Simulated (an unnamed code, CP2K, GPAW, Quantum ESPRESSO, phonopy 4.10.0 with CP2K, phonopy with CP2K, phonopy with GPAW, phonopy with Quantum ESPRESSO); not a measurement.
# SnCl2 (P-3m1): modes at Γ in several programs, part 2 of 2

Wanted: relaxed cell and Γ modes of SnCl2 (P-3m1), from more than one program.

Quantum ESPRESSO 7.5; DFT LDA, scalar-relativistic, plane waves, PseudoDojo norm-conserving pseudopotentials (first level; the others are named where they enter).

So far, highest optical zone-centre mode (no LO-TO term) (cm⁻¹): step 5 (from forces to phonons, Quantum ESPRESSO LDA (own cell)) 210; step 8 (from forces to phonons, GPAW LDA (own cell)) 210.

## Step 11: Displaced cells, CP2K LDA DZVP-MOLOPT-SR-GTH

Contents of forces.py:

```python
import os
import numpy as np
from ase.io import read, write
from ase.units import Rydberg
from ase.calculators.cp2k import CP2K
from glob import glob

INP = '''&FORCE_EVAL
 &DFT
  &XC
   &XC_FUNCTIONAL PADE
   &END
  &END
  &MGRID
   REL_CUTOFF 60
  &END
  &QS
   EPS_DEFAULT 1E-12
  &END
  &KPOINTS
   SCHEME MONKHORST-PACK 6 6 1
   GAMMA_CENTERED T
  &END
  &SCF
   EPS_SCF 2E-8
   SCF_GUESS ATOMIC
   ADDED_MOS 8
   &DIAGONALIZATION
   &END
   &MIXING
    METHOD BROYDEN_MIXING
    ALPHA 0.2
    NBUFFER 10
   &END
   &SMEAR
    METHOD FERMI_DIRAC
    ELECTRONIC_TEMPERATURE 300
   &END
  &END
 &END
&END'''

def calculator(label):
    return CP2K(command='mpirun -n 2 cp2k.psmp -s', label=label, xc=None, basis_set='DZVP-MOLOPT-SR-GTH', basis_set_file='BASIS_MOLOPT',
                potential_file='GTH_POTENTIALS', pseudo_potential='GTH-PADE', cutoff=800 * Rydberg, max_scf=200,
                stress_tensor=False, print_level='MEDIUM', inp=INP)

forces = []
for name in sorted(glob('POSCAR-*')):
    atoms = read(name, format='vasp')
    atoms.calc = calculator(name.replace('POSCAR', 'disp'))
    forces.append(atoms.get_forces())
    print(name, 'energy', round(atoms.get_potential_energy(), 6), 'eV  largest force', round(float(abs(forces[-1]).max()), 5), 'eV/A', flush=True)
    atoms.calc.close()
np.save('forces.npy', np.array(forces))
```

Contents of POSCAR:

```
Sn Cl
 1.0000000000000000
     4.1337988144720770    0.0000000000000000    0.0000000000000000
    -2.0668994072360385    3.5799747874668140    0.0000000000000000
     0.0000000000000000    0.0000000000000000   20.0000000000000000
 Sn  Cl 
   1   2
Direct
  0.0000000000000000  0.0000000000000000  0.5000000000000000
  0.3333333333333333  0.6666666666666665  0.5752406000000000
  0.6666666666666665  0.3333333333333333  0.4247594000000001
```

Contents of displace.py:

```python
import phonopy
from phonopy.interface.calculator import read_crystal_structure, write_supercells_with_displacements

cell, info = read_crystal_structure('POSCAR', interface_mode='vasp')
ph = phonopy.Phonopy(cell, supercell_matrix=[1, 1, 1], primitive_matrix='P')
ph.generate_displacements(distance=0.01)
write_supercells_with_displacements('vasp', ph.supercell, ph.supercells_with_displacements)
ph.save('phonopy_disp.yaml')
print(len(ph.supercells_with_displacements), 'displaced supercells of', len(ph.supercell), 'atoms')
```

Launch:

```bash
$ python displace.py
$ python forces.py
```

Numbers from this step:

```yaml
net_force_left_over_by_displaced_cell: 0, 0, 0 eV/Å
```

The largest force components lie between 0.038 and 0.073 eV/Å.

## Step 12: From forces to phonons, CP2K LDA DZVP-MOLOPT-SR-GTH

Contents of phonons.py:

```python
import numpy as np
import phonopy

ph = phonopy.load('phonopy_disp.yaml', produce_fc=False, is_nac=False)
f = np.load('forces.npy')
ph.forces = f - f.mean(axis=1, keepdims=True)
ph.produce_force_constants()
ph.symmetrize_force_constants()
ph.run_qpoints([[0, 0, 0]])
print('THz', np.round(ph.qpoints.frequencies[0], 3))
ph.set_irreps([0, 0, 0], degeneracy_tolerance=0.05)
ph.show_irreps()
```

Launch:

```bash
$ python phonons.py
```

Worked out from the results:

```yaml
highest_optical_zone_centre_mode_no_lo_to_term: 213.3 cm⁻¹
lowest_optical_zone_centre_mode: 71.94 cm⁻¹
```

No LO-TO term; unit eigenvectors of the mass-weighted matrix. The modes at Γ (shares of kinetic energy by element, %):

```csv
mode,frequency (cm⁻¹),Sn %,Cl %
1,0.0,63,37
2,0.0,63,37
3,0.0,63,37
4,71.9,37,63
5,71.9,37,63
6,151.5,0,100
7,151.5,0,100
8,179.2,0,100
9,213.3,37,63
```

The highest optical mode goes from 210 cm⁻¹ in the first level to 213 cm⁻¹ in the same cell.

## Step 13: The two compared: Quantum ESPRESSO LDA PseudoDojo 64 (own cell) and CP2K LDA DZVP-MOLOPT-SR-GTH 800

Modes are paired by rank here, not by symmetry.

Numbers from this step:

| Property | Result |
| --- | --- |
| root-mean-square difference | 2.8 cm⁻¹ |
| largest difference | 3.69 cm⁻¹ |

Mode numbers are those of the first run; the acoustic modes at Γ are left out. Frequencies side by side, by row:

```csv
q (reciprocal lattice),mode,Quantum ESPRESSO LDA PseudoDojo 64 (own cell) (cm⁻¹),CP2K LDA DZVP-MOLOPT-SR-GTH 800 (cm⁻¹)
0 0 0,4,75.63,71.94
0 0 0,5,75.63,71.94
0 0 0,6,153.3,151.5
0 0 0,7,153.3,151.5
0 0 0,8,177.4,179.2
0 0 0,9,210.1,213.3
```

The largest difference on the solved modes is 3.7 cm⁻¹, 1.8 % of the first level's highest frequency, between 76 and 72 cm⁻¹ as paired by rank.

## Step 14: The ladder

Results are set side by side.

Optical modes at the zone centre, no LO-TO term. Levels:

```csv
level,volume (Å³/atom),highest (cm⁻¹),median (cm⁻¹),lowest optical (cm⁻¹),imaginary modes
Quantum ESPRESSO LDA PseudoDojo 64 (own cell),98.66,210.1,153.3,75.6,0
GPAW LDA 500 (own cell),98.3,209.9,152.5,70.9,0
CP2K LDA DZVP-MOLOPT-SR-GTH 800,98.66,213.3,151.5,71.9,0
```

The highest mode spans 209.9 to 213.3 cm⁻¹ over the rows.

## Step 15: Outcome

| Item | Value |
| --- | --- |
| space group after relaxation | P-3m1 |
| highest and lowest optical mode, Quantum ESPRESSO LDA PseudoDojo 64 (own cell) | 210 and 76 cm⁻¹ |
| highest and lowest optical mode, GPAW LDA 500 (own cell) | 210 and 71 cm⁻¹ |
| highest and lowest optical mode, CP2K LDA DZVP-MOLOPT-SR-GTH 800 | 213 and 72 cm⁻¹ |
| highest optical zone-centre mode (no LO-TO term) (first level) | 210.1 cm⁻¹ |

In words: With Quantum ESPRESSO LDA the optical modes of SnCl2 at the zone centre run from 76 to 210 cm⁻¹, so it is stable at Γ. In the first level's cell, CP2K LDA DZVP-MOLOPT-SR-GTH 800 misses Quantum ESPRESSO LDA PseudoDojo 64 by 1.3 % of its highest frequency (root mean square). Each in its own relaxed cell, GPAW LDA 500 misses Quantum ESPRESSO LDA PseudoDojo 64 by 1.3 % of its highest frequency (root mean square). GPAW LDA 500 (own cell) and CP2K LDA DZVP-MOLOPT-SR-GTH 800 stand 0.87 % apart by the same measure, nearer to each other than either is to the first. Where modes are paired by rank, a crossing of modes can hide larger changes than these shares show. No row of the table has an imaginary mode at the zone centre; other wavevectors were not solved. These are harmonic frequencies at zero temperature: anharmonic shifts and linewidths and thermal expansion are left out. The sheet is repeated along c with vacuum between and no cut of the Coulomb interaction. The unnamed code's run uses PAW files made for PBE under another functional. The sheet was typed on a prototype.

[Host names and launcher messages were left out of these logs when they were recorded.]

[Logs are printed without paths, hosts, clocks, repeated set-up lines and the standing remarks that a program may print on its own settings, such as how far it seeks lower states.]

[Hosts, paths, dates, database ids (printed as entryN), source tags and the programs' standing remarks are cut or masked in the printed files.]
